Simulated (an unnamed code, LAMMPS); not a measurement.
# Aqueous H3O+ and HSO4-, 2.1 mol of acid per kg of water at 280 K (182 atoms): cheaper and dearer calculations compared, part 2 of 3

One fixed geometry of aqueous H3O+ and HSO4-, 2.1 mol of acid per kg of water at 280 K (182 atoms) is solved on a ladder of settings. A setting counts as converged where the r.m.s. difference of forces stays under 1 % of the r.m.s. force.

unnamed code; Kohn-Sham DFT, PBE+D4, PAW (set soft_2), plane waves.

The cell: 64 O, 2 S and 116 H. The network of contacts between molecules at the start is that of the classical potential that made the cell. The density was typed from a rule of thumb and may lie off the real one at this temperature. Sampling is at Γ alone, for a cell whose shortest periodic width is 12 Å.

So far. Step 4 (Functional r2SCAN+D4 (500 eV)): Forces differ from the reference by 275 meV/Å r.m.s., 41 % of their size; the pressure by -2.2 GPa and the gap by +0.61 eV. It took 36 s and 9 cycles; the reference's time can't be set against it, since the two runs asked for unlike analyses.

### Step 5. Support functions low

With localised support functions most steps grow linearly with size, though the diagonalisation grows faster unless the density matrix is cut; this run measures error and cost at this size.

This step: Kohn-Sham DFT, PBE+D4, PAW (set soft_2), localised support functions (low) (unnamed code).

Contents of input.yaml:

```yaml
crystal:
  lattice:
    - [12.15575, 0.0, 0.0]
    - [0.0, 12.15575, 0.0]
    - [0.0, 0.0, 12.15575]
  atoms:
    [... the 182 atom lines of step 3 ...]
kpoints:
  mp_grid: { grid: [1, 1, 1] }
hamiltonian:
  xc: pbe
  dispersion: d4
scf:
  occupations: { method: fixed }
  eigensolver: { kind: { support_functions: { accuracy: low } } }
  max_iter: 150
output:
  forces: true
  stress: true
  populations: true
  dos:
    method: { smearing: { sigma: 0.15 } }
    de: 0.1
    projected: { site_lists: { H: [H], O: [O], S: [S] } }
  eigenvalues: true
```

The run is started by

```
$ dft run input.yaml --threads 4 --pin off --max-ram 8192MiB --backend cpu --events-out ev --progress --plain --runs-dir out
```

Numbers of over 12 decimals in the logs are rounded to 6 here.

The program printed:

```text
Warning: scf.eigensolver.kind.support_functions: disabling space-group detection — the functions' gradient is summed over unrotated k-points, so no spatial operation reduces the k-mesh or symmetrises the density; time reversal is kept, so that k and −k are solved as one point where they differ and the mesh holds both, and exact exchange and, on two spinor components, a DFT+U term hold to it where the run has them: [...]
settings of this run that can trade accuracy for cost: scf.eigensolver.kind.support_functions; scf.eigensolver.kind.support_functions.accuracy: low [...]
[...]
Crystal: 182 atoms, lattice volume = 1796.161 Å³
Basis set: ecut = 420 eV, 35033 PW (Γ), exchange–correlation on 180×180×180 points (8 copies of the dense FFT grid, shifted against one another)
Bands: 308, of which v1, the nominal top of the filled ones, is band 256 counted from 1 (255 counted from 0)
Symmetry: 1 space group operations
k-points: 1
[...]
SCF iter   1: F=—  HF=-39976.077508 eV  |F-HF|=—  |Δ(HF+E_count)|=         —  Δρ=1.00e-1  dr2=1.52e2  ethr=1.00e-1
[...]
SCF iter  10: F=—  HF=-39985.552715 eV  |F-HF|=—  |Δ(HF+E_count)|=   4.62e-3  Δρ=5.66e-5  dr2=7.03e-5  ethr=1.04e-7  κ⁻¹=4.6e-6(r=7)
SCF iter  11: F=-39985.556044 eV  HF=-39985.556047 eV  |F-HF|=2.87e-6  |Δ(HF+E_count)|=   3.33e-3  Δρ=2.54e-5  dr2=1.79e-5  ethr=1.37e-8
SCF 1 converged in 11 iterations: F = -39985.584770 eV  dr2 = 1.79e-5
[...]
output.dos: on the support functions the solved levels are converged up to 8.047 eV from the Fermi level, so that the curves end at 7.171 eV, below the run's highest bands: a larger scf.n_extra_bands or scf.max_iter (beside forces or a stress its default or more) can extend them
SCF converged after 11 iterations
Stability not checked: this state was not tested for a lower state beside it, because the mixer in use, unlike msr1, does not test its closes by its own steps (another_mixer; see scf.mixing.algorithm and scf.lower_state_search)
Free energy (F): -39985.584770 eV
[...]
Internal energy: -39985.584770 eV  (E = F + TS)
E sigma→0 (E₀):  -39985.584770 eV
Fermi energy:    -1.796156 eV
[...]
Σ components = -39985.584770   (vs F -39985.584770, Δ=0.00e0)
--- Forces (eV/Å), atoms counted from 1 ---
  atom   1  O     -0.90943686     1.67286386     0.34418145
  atom   2  S     -3.87074249    -2.57365563     1.43174875
  atom   3  O     -0.95462594     1.29587826     0.58873268
  atom   4  O      4.20301250     0.97186531    -2.63031025
[...]
atom 182  H      0.51024370     0.31744154     0.22251299
  max |Σ_I F_I| component: 7.15e-3 eV/Å
--- Stress (GPa, compression-positive) ---
       -1.123979      -0.534988      -0.192766
       -0.534986      -1.667329      -0.028678
       -0.192766      -0.028682      -0.200372
  P = ⅓ Tr σ = -0.9972 GPa (-9.972 kbar)
--- Band table (eV) ---
[...]
--- Löwdin populations: 182 sites ---
  site symbol       q [e]
     0      O      6.6603
     1      S      3.4372
     2      O      6.7341
[...]
181      H      0.6198
  spilling = 0.012068 (of n_electrons = 512.000000)
[...]
```

It took 100 s on 4 threads of Intel Xeon 6975P-C (Granite Rapids), shared host; peak memory 3.6 GiB.

The program notes that the band table was not solved further than the SCF left it and it switched symmetry off.

Keys that differ from the reference: support_functions.accuracy = "low" and scf.max_iter = 150.

Forces differ from the reference by 12 meV/Å r.m.s., 1.9 % of their size, over a tolerance of 1 %; the energy by -6.0 meV/atom and the pressure by -0.080 GPa. It took 100 s and 11 cycles; the reference's time can't be set against it, since the two runs asked for unlike analyses.

### Step 6. Functional PBE0+D4

PBE0 mixes in a quarter of exact exchange at all ranges. Besides, the parameters of the dispersion term change with the functional.

This step: Kohn-Sham DFT, PBE0+D4, PAW (set soft_2), plane waves (unnamed code).

Edit input.yaml of step 5 so:

```diff
@@ -10,3 +10,3 @@
 hamiltonian:
-  xc: pbe
+  xc: pbe0
   dispersion: d4
@@ -14,4 +14,2 @@
   occupations: { method: fixed }
-  eigensolver: { kind: { support_functions: { accuracy: low } } }
-  max_iter: 150
 output:
```

The program printed:

```text
Warning: output.stress: scf.convergence.dr2_threshold = 1e-7 eV (the SCF's general default) is looser than the 1.6e-9 eV advised for a printed stress (1e-10 eV for each atom of the cell: 182, of which 16 are counted). What an SCF threshold leaves in a stress goes as its square root, and in the free energy as the threshold itself, and one threshold admits the most on a small cell: [...]
Warning: output.stress: scf.exx.energy_threshold = 1e-6 eV is looser than the 1.6e-7 eV advised for a stress under a hybrid functional (1e-8 eV for each atom of the cell: 182, of which 16 are counted). Every SCF of the exchange loop can meet its threshold on dr2 while the loop round them stops early: [...]
[...]
davidson cushion auto → on  (no smearing: the cushion is to keep the highest requested band from converging to the state above it; pin scf.eigensolver.cushion to override)
Crystal: 182 atoms, lattice volume = 1796.161 Å³
Basis set: ecut = 420 eV, 35033 PW (Γ), exchange–correlation on 180×180×180 points (8 copies of the dense FFT grid, shifted against one another)
Bands: 438, of which v1, the nominal top of the filled ones, is band 256 counted from 1 (255 counted from 0)
Symmetry: 1 space group operations
[...]
k-points: 1
[...]
SCF iter   1: F=—  HF=-39984.151096 eV  |F-HF|=—  |Δ(HF+E_count)|=         —  Δρ=3.19e-3  dr2=2.22e-1  ethr=1.77e-3  ⟨swp⟩=9.0  Hψ=2463  notcnv=0
[...]
SCF iter   4: F=-39984.013228 eV  HF=-39984.014640 eV  |F-HF|=1.41e-3  |Δ(HF+E_count)|=   3.95e-3  Δρ=3.64e-4  dr2=1.72e-3  ethr=1.54e-6  ⟨swp⟩=3.0  Hψ=1168  notcnv=0
SCF 1 stopped early in 4 iterations: F = -39984.013228 eV  dr2 = 1.72e-3
[...]
Frozen-core exchange: fock
SCF iter   1: F=—  HF=-39980.662532 eV  |F-HF|=—  |Δ(HF+E_count)|=         —  Δρ=5.83e-3  dr2=4.45e-1  ethr=3.36e-6  ⟨swp⟩=10.0  Hψ=2352  notcnv=0
[...]
SCF iter   5: F=—  HF=-39980.730355 eV  |F-HF|=—  |Δ(HF+E_count)|=   3.68e-3  Δρ=2.48e-4  dr2=1.04e-3  ethr=2.42e-7  ⟨swp⟩=6.0  Hψ=1273  notcnv=0
SCF iter   6: F=-39980.730030 eV  HF=-39980.730072 eV  |F-HF|=4.26e-5  |Δ(HF+E_count)|=   2.83e-4  Δρ=6.57e-5  dr2=5.87e-5  ethr=1.81e-7  ⟨swp⟩=3.0  Hψ=1193  notcnv=0
SCF 2 stopped early in 6 iterations: F = -39980.730030 eV  dr2 = 5.87e-5
  Residual-converged pass: ⟨swp⟩=4.0  Hψ=1169  notcnv=0  max |occ|·‖R‖ = 5.3e-6 eV (tolerance 6.7e-6 eV)  dr2=5.93e-5  dr2_onsite=2.88e-6  max |Δocc| = 0.0e0
[...]
hybrid outer 1: dexx = +2.262e-1 eV, tail = 3.06e-4 eV
Frozen-core exchange: fock
SCF iter   1: F=—  HF=-39980.728689 eV  |F-HF|=—  |Δ(HF+E_count)|=         —  Δρ=3.82e-5  dr2=1.27e-5  ethr=2.99e-7  ⟨swp⟩=7.0  Hψ=1090  notcnv=0
[...]
SCF iter   6: F=—  HF=-39980.728695 eV  |F-HF|=—  |Δ(HF+E_count)|=   8.33e-8  Δρ=1.30e-6  dr2=2.15e-8  ethr=4.58e-12 (applied; sched 1.08e-12)  ⟨swp⟩=11.0  Hψ=1532  notcnv=0
SCF iter   7: F=-39980.728695 eV  HF=-39980.728695 eV  |F-HF|=1.53e-10  |Δ(HF+E_count)|=   5.84e-9  Δρ=1.89e-7  dr2=8.21e-10  ethr=6.56e-12 (applied; sched 1.08e-12)  ⟨swp⟩=3.0  Hψ=980  notcnv=0
SCF 3 converged in 7 iterations: F = -39980.728695 eV  dr2 = 8.21e-10
[...]
hybrid outer 2: dexx = +6.193e-6 eV, tail = 4.19e-8 eV, Δε = 4.31e-3 eV (about 5.72e-5 eV left of the loop's levels), ΔF = 4.94e-3 eV/Å (tail 3.09e-4)
the search or the solves at the SCF's close seem to have found levels that the self-consistency loop had missed (the run counts 1). By its estimate they hold under 1e-12 electrons; where the run keeps them, the occupations were computed again with them
hybrid SCF converged: 2 outer / 13 inner (+4 warm-up), last move |dexx| = 6.19e-6 eV, tail = 4.19e-8 eV
[...]
Free energy (F): -39980.728695 eV
Frozen-core exchange: fock
[...]
Internal energy: -39980.728695 eV  (E = F + TS)
E sigma→0 (E₀):  -39980.728695 eV
Fermi energy:    -3.641997 eV
[...]
Σ components = -39980.728695   (vs F -39980.728695, Δ=-7.28e-12)
--- Forces (eV/Å), atoms counted from 1 ---
  atom   1  O      0.05397364     1.87474703     0.66531901
  atom   2  S     -3.87427380    -2.61453811     1.39893081
  atom   3  O     -0.26545963     0.34762322     0.21518300
  atom   4  O      3.22413625     0.62073972    -1.87231900
[...]
atom 182  H      0.77943959     0.75674929     0.47034265
  max |Σ_I F_I| component: 3.11e-4 eV/Å
--- Stress (GPa, compression-positive) ---
       -3.731286      -0.548578      -0.150204
       -0.548578      -4.054100      -0.042653
       -0.150204      -0.042653      -2.816137
  P = ⅓ Tr σ = -3.5338 GPa (-35.338 kbar)
--- Band table (eV) ---
[...]
--- Löwdin populations: 182 sites ---
  site symbol       q [e]
     0      O      6.6784
     1      S      3.3689
     2      O      6.7649
[...]
181      H      0.6088
  spilling = 0.012101 (of n_electrons = 512.000000)
```

It took 3.9 min on 4 threads; peak memory 5.8 GiB.

The program notes that the exchange threshold is loose for the stress and the SCF threshold is loose for the stress.

Forces differ from the reference by 375 meV/Å r.m.s., 56 % of their size; the pressure by -2.6 GPa and the gap by +2.7 eV. It took 3.9 min and 17 cycles; the reference's time can't be set against it, since the two runs asked for unlike analyses.

### Step 7. Cutoff 350 eV

The basis is cut, and this run measures the price in accuracy. It goes from 420 to 350 eV.

This step: Kohn-Sham DFT, PBE+D4, PAW (set soft_2), plane waves (unnamed code).

input.yaml, the sections that differ from step 6:

```yaml
hamiltonian:
  xc: pbe
  dispersion: d4
output:
  forces: true
  stress: true
  populations: true
  dos:
    method: { smearing: { sigma: 0.08 } }
    de: 0.1
    projected: { site_lists: { H: [H], O: [O], S: [S] } }
  eigenvalues: true
basis:
  ecutwfc: "350 eV"
# crystal, kpoints, scf: as in step 6
```

The program printed:

```text
Warning: basis.ecutwfc = 350 eV is below the records' recommended 420 eV, and the density's cutoff is lower with it unless basis.ecutrho_ratio is high enough to keep the records' density cutoff: compare with a run at a higher cutoff
[...]
Crystal: 182 atoms, lattice volume = 1796.161 Å³
Basis set: ecut = 350 eV, 26745 PW (Γ), exchange–correlation on 150×150×150 points (8 copies of the dense FFT grid, shifted against one another)
Bands: 438, of which v1, the nominal top of the filled ones, is band 256 counted from 1 (255 counted from 0)
Symmetry: 1 space group operations
[...]
k-points: 1
[...]
SCF iter   1: F=—  HF=-39977.567065 eV  |F-HF|=—  |Δ(HF+E_count)|=         —  Δρ=5.69e-3  dr2=2.70e-1  ethr=1.77e-3  ⟨swp⟩=5.0  Hψ=1712  notcnv=0  defer=180
[...]
SCF iter   8: F=—  HF=-39977.444368 eV  |F-HF|=—  |Δ(HF+E_count)|=   6.97e-7  Δρ=7.03e-6  dr2=7.42e-7  ethr=8.30e-10  ⟨swp⟩=3.0  Hψ=580  notcnv=0  defer=174
SCF iter   9: F=-39977.444368 eV  HF=-39977.444368 eV  |F-HF|=2.39e-9  |Δ(HF+E_count)|=   1.36e-7  Δρ=2.06e-6  dr2=7.09e-8  ethr=1.95e-11  ⟨swp⟩=15.0  Hψ=3373  notcnv=0
SCF 1 converged in 9 iterations: F = -39977.444368 eV  dr2 = 7.09e-8
[...]
SCF converged after 9 iterations
Free energy (F): -39977.444368 eV
[...]
Internal energy: -39977.444368 eV  (E = F + TS)
E sigma→0 (E₀):  -39977.444368 eV
Fermi energy:    -1.795275 eV
[...]
Σ components = -39977.444368   (vs F -39977.444368, Δ=0.00e0)
--- Forces (eV/Å), atoms counted from 1 ---
  atom   1  O     -0.90496378     1.71129145     0.36816152
  atom   2  S     -3.88471162    -2.58385442     1.42433336
  atom   3  O     -0.96528854     1.29803515     0.59489618
  atom   4  O      4.20999007     0.98335156    -2.65495332
[...]
atom 182  H      0.49363412     0.29437195     0.21153608
  max |Σ_I F_I| component: 1.02e-4 eV/Å
--- Stress (GPa, compression-positive) ---
       -0.968951      -0.538187      -0.203807
       -0.538187      -1.542316      -0.029368
       -0.203807      -0.029368      -0.032070
  P = ⅓ Tr σ = -0.8478 GPa (-8.478 kbar)
--- Band table (eV) ---
[...]
--- Löwdin populations: 182 sites ---
  site symbol       q [e]
     0      O      6.6646
     1      S      3.4329
     2      O      6.7383
[...]
181      H      0.6180
  spilling = 0.011869 (of n_electrons = 512.000000)
```

Run time: 14 s. Hardware: 4 threads; peak memory 2 GiB; 53 s of CPU time.

The program notes that the cutoff lies under the one recommended for these potentials.

Forces differ from the reference by 9.5 meV/Å r.m.s., 1.4 % of their size, over a tolerance of 1 %; the energy by +39 meV/atom, the pressure by +0.069 GPa and the gap by -0.0096 eV.

### Step 8. What each setting buys

Each row is set against the plane-wave reference (Kohn-Sham DFT, PBE+D4, PAW (set soft_2), plane waves; r.m.s. force component 0.668 eV/Å). Energies are set beside the reference only for runs with its functional, potentials and electron count. The program adds a Pulay correction for the finite basis to its stress, so pressure follows the cutoff otherwise than in a code without one. Times are for 4 threads of Intel Xeon 6975P-C (Granite Rapids), shared host. The reference's time includes ELF and grids, which some other runs skip.

| run | Δ force, r.m.s. (meV/Å) | share of r.m.s. force (%) | Δ energy (meV/atom) | Δ pressure (GPa) | Δ gap (eV) | cycles | time | host memory (GiB) |
| --- | --- | --- | --- | --- | --- | --- | --- | --- |
| reference | - | - | - | - | - | 9 | 17 s | 2.6 |
| functional r2SCAN+D4 (500 eV) | 275 | 41.1 | - | -2.16 | 0.609 | 9 | 36 s | 4.9 |
| support functions low | 12.4 | 1.86 | -6.04 | -0.0802 | 0.0011 | 11 | 100 s | 3.6 |
| functional PBE0+D4 | 375 | 56.1 | - | -2.62 | 2.66 | 17 | 3.9 min | 5.8 |
| cutoff 350 eV | 9.50 | 1.42 | 38.7 | 0.0692 | -0.0096 | 9 | 14 s | 2.0 |

### Step 9. What the reference run shows

The comparisons rest on this run, so its electronic structure is set out here.

Neighbours are counted within 1.21 Å (H-O), 2.02 Å (O-S).

Length of the force by element and coordination:

| element | coordination | atoms | mean length of the force (eV/Å) | spread | least | most |
| --- | --- | --- | --- | --- | --- | --- |
| H | all | 116 | 0.954 | 0.345 | 0.205 | 2.59 |
| O | all | 64 | 0.899 | 0.682 | 0.245 | 5.06 |
| O | 1 | 6 | 2.17 | 1.40 | 0.463 | 5.06 |
| O | 2 | 56 | 0.752 | 0.340 | 0.245 | 1.96 |
| O | 3 | 2 | 1.21 | 0.480 | 0.728 | 1.69 |
| S | all | 2 | 4.63 | 0.239 | 4.39 | 4.87 |

Löwdin charges by element and coordination (they lack the spilled electrons, 0.034 e an atom on average):

| element | coordination | atoms | mean charge (e) | spread | least | most |
| --- | --- | --- | --- | --- | --- | --- |
| H | all | 116 | 0.390 | 0.0134 | 0.368 | 0.435 |
| O | all | 64 | -0.689 | 0.0454 | -0.740 | -0.460 |
| O | 1 | 6 | -0.724 | 0.0147 | -0.740 | -0.698 |
| O | 2 | 56 | -0.693 | 0.0224 | -0.739 | -0.645 |
| O | 3 | 2 | -0.472 | 0.0116 | -0.484 | -0.460 |
| S | all | 2 | 2.53 | 0.0324 | 2.50 | 2.56 |

Density of states as counts of states in windows of 1 eV (from the Fermi level), total and the larger projections:

| from (eV) | to (eV) | total | O p | H s | O s |
| --- | --- | --- | --- | --- | --- |
| -18 | -17 | 20.7 | 0.5 | 4.5 | 15.6 |
| -17 | -12 | 0.0 | 0.0 | 0.0 | 0.0 |
| -12 | -11 | 1.9 | 0.9 | 0.2 | 0.5 |
| -11 | -10 | 2.1 | 1.0 | 0.2 | 0.6 |
| -10 | -9 | 2.2 | 1.5 | 0.5 | 0.1 |
| -9 | -8 | 16.0 | 10.6 | 3.2 | 0.8 |
| -8 | -7 | 34.2 | 23.5 | 9.5 | 0.5 |
| -7 | -6 | 65.9 | 45.7 | 18.0 | 0.9 |
| -6 | -5 | 15.6 | 11.4 | 2.9 | 0.8 |
| -5 | -4 | 25.5 | 21.1 | 1.9 | 1.9 |
| -4 | -3 | 45.6 | 37.6 | 3.4 | 3.8 |
| -3 | -2 | 45.3 | 39.6 | 1.9 | 3.1 |
| -2 | -1 | 65.0 | 62.6 | 0.7 | 1.0 |
| -1 | 0 | 62.2 | 61.2 | 0.3 | 0.1 |
| 0 | 1 | 2.6 | 2.5 | 0.0 | 0.0 |
| 1 | 4 | 0.0 | 0.0 | 0.0 | 0.0 |
| 4 | 5 | 3.9 | 0.6 | 1.6 | 0.6 |

With fixed occupations the program's Fermi level is the highest filled level; weight inside the gap is the broadening of levels at its edges.

Between -25 and -18 eV lie 107 more states.

The levels nearest the highest filled one (over half full), pooled over k-points and spins:

| level less the highest filled one (eV) | occupation |
| --- | --- |
| -0.247 | 2 |
| -0.189 | 2 |
| -0.179 | 2 |
| -0.172 | 2 |
| -0.0237 | 2 |
| 0 | 2 |
| 4.16 | 0 |
| 4.83 | 0 |
| 5.40 | 0 |
| 5.61 | 0 |
| 5.71 | 0 |
| 5.74 | 0 |

Valence density in the bc plane at fractional x = 0.128, with atoms of S and O and H within 0.2 Å of it. It is the smooth field of the valence electrons, not physical close to the nuclei.

Ten steps, logarithmic in the rise over the least value, from '0' (0.0 e/Å³) to '9' (6.7 e/Å³), each cell a mean:
```
0013565321245786420000000012333100
0001234421123554311111101245786310
0000146642111222112355322467998420
0001368864100000013577532356886410
0001368875310000013577531122333100
0001246665322110001344311000110000
0000012222344421000111101000000000
0000000012356532100000000000000000
0000000012456553200000000000000000
0000001345664455321000111000000000
0000002578875567642122343100000000
0000002478754567763356775200000000
0000012345432345543468996310000000
0001234432110112211246875200000000
0012467642100000000013332100000000
0013689742122110000000000000000000
0002467632345432100000011221000000
0000123211357774200000024553100000
0000000001257875200000125665210000
0000000000135653100000023553210000
0001111000012211000000001221100000
0123443210000110000100000000001110
0136787421012333111100000000011111
0135888521234676311000000000011110
```
Columns run along b (12.2 Å), rows up along c (12.2 Å). Atoms in or near the plane, at fractional coordinates: S at (0.37, 0.59), O at (0.66, 0.47), H at (0.20, 0.90), H at (0.26, 0.78), O at (0.85, 0.89), H at (0.77, 0.88).

Electrostatic potential energy in the bc plane at fractional x = 0.128, with atoms of S and O and H within 0.2 Å of it. With pseudopotentials it is smooth inside the atoms' cores, unlike the true potential.

Ten even steps from '0' (-37 eV) to '9' (5 eV), each cell a mean:
```
9999868999877325999999999999999999
9999986689999878999999999887436999
9999982179999999999988998401002899
9999972158999999999722698655226999
9999960014899999998614799999999999
9999997632789999999878999999999999
9999999988888899999999999999999999
9999999999876678999999999999999999
9999999998731137899999999999999999
9999999986400005899999989999999999
9999999830000013589888878899999999
9999999831365551268764227899999999
9999999888898887788640005999999999
9999998789999999999874238999999999
9999843689999999999998899999999999
9999600389988999999999999999999999
9999854799746899999999999999999999
9999999999863259999999999889999999
9999999999983038999999999668999999
9999999999998789999999999889999999
9999999999999999999999999999999999
9987789999999999999999999999999999
9984115999999999999999999999999999
9997102899888647999999999999999999
```
Columns run along b (12.2 Å; values clipped at the 3rd and 97th percentile), rows up along c (12.2 Å). Atoms in or near the plane, at fractional coordinates: S at (0.37, 0.59), O at (0.66, 0.47), H at (0.20, 0.90), H at (0.26, 0.78), O at (0.85, 0.89), H at (0.77, 0.88).

Mean Löwdin charges: H +0.39, O -0.69, S +2.53 e (they miss 1.2 % of the electrons, so they add up to more than the cell's charge). The largest share in the top eV of filled states is O p (99 % of the projected weight), and in the lowest eV of empty states H s (43 % of the projected weight).

(Continued in part 3 of 3.)

[Logs are printed without paths, hosts, clocks, repeated set-up lines and the standing remarks that a program may print on its own settings, such as how far it seeks lower states.]

[Hosts, paths, dates, database ids (printed as entryN), source tags and the programs' standing remarks are cut or masked in the printed files.]
